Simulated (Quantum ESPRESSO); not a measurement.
# Dipole at the next field: Sc2CCl2 MXene, 1 layer

**Set-up.** Quantum ESPRESSO 7.5, PBE, GBRV ultrasoft; sawtooth field along the normal with dipole correction, ions clamped, threshold 1e-9 Ry; cell area 10.281 Å².

| field (V/Å) | dipole (e Å a cell) |
| --- | --- |
| 0 | −0.00002 |
| 0.1 | 0.03889 |
| 0.2 | 0.07784 |

One more run was made and is withheld. What is the dipole at 0.4 V/Å, and what electrostatic thickness 4πα/A follows from the rows?

**Fit.** The slope is (0.07784 − (−0.00002))/0.2 = 0.3893 e Å²/V, so 4πα/A = 180.95 × 0.3893/10.281 = 6.85 Å. Linear response gives p = −0.00002 + 0.3893 × (0.4) = 0.15570 e Å; a parabola through the three rows gives 0.15586.

**Check.** p = 0.15575 e Å. The line misses by 0.0 % of the induced dipole and the parabola by 0.1 %. The response is linear over this range.

Caveats: Electrons alone respond; local and semilocal functionals tend to overscreen.

Wall times in the study that this comes from, which may hold more runs than are used here (Quantum ESPRESSO's pw.x, SCF, PBE, Sc2CCl2, 5 atoms, k-mesh 12×12×1, cutoff 40 Ry): 4 runs, 94 s to 1.8 min each, on 4 MPI ranks of Arm Neoverse V1, shared host.
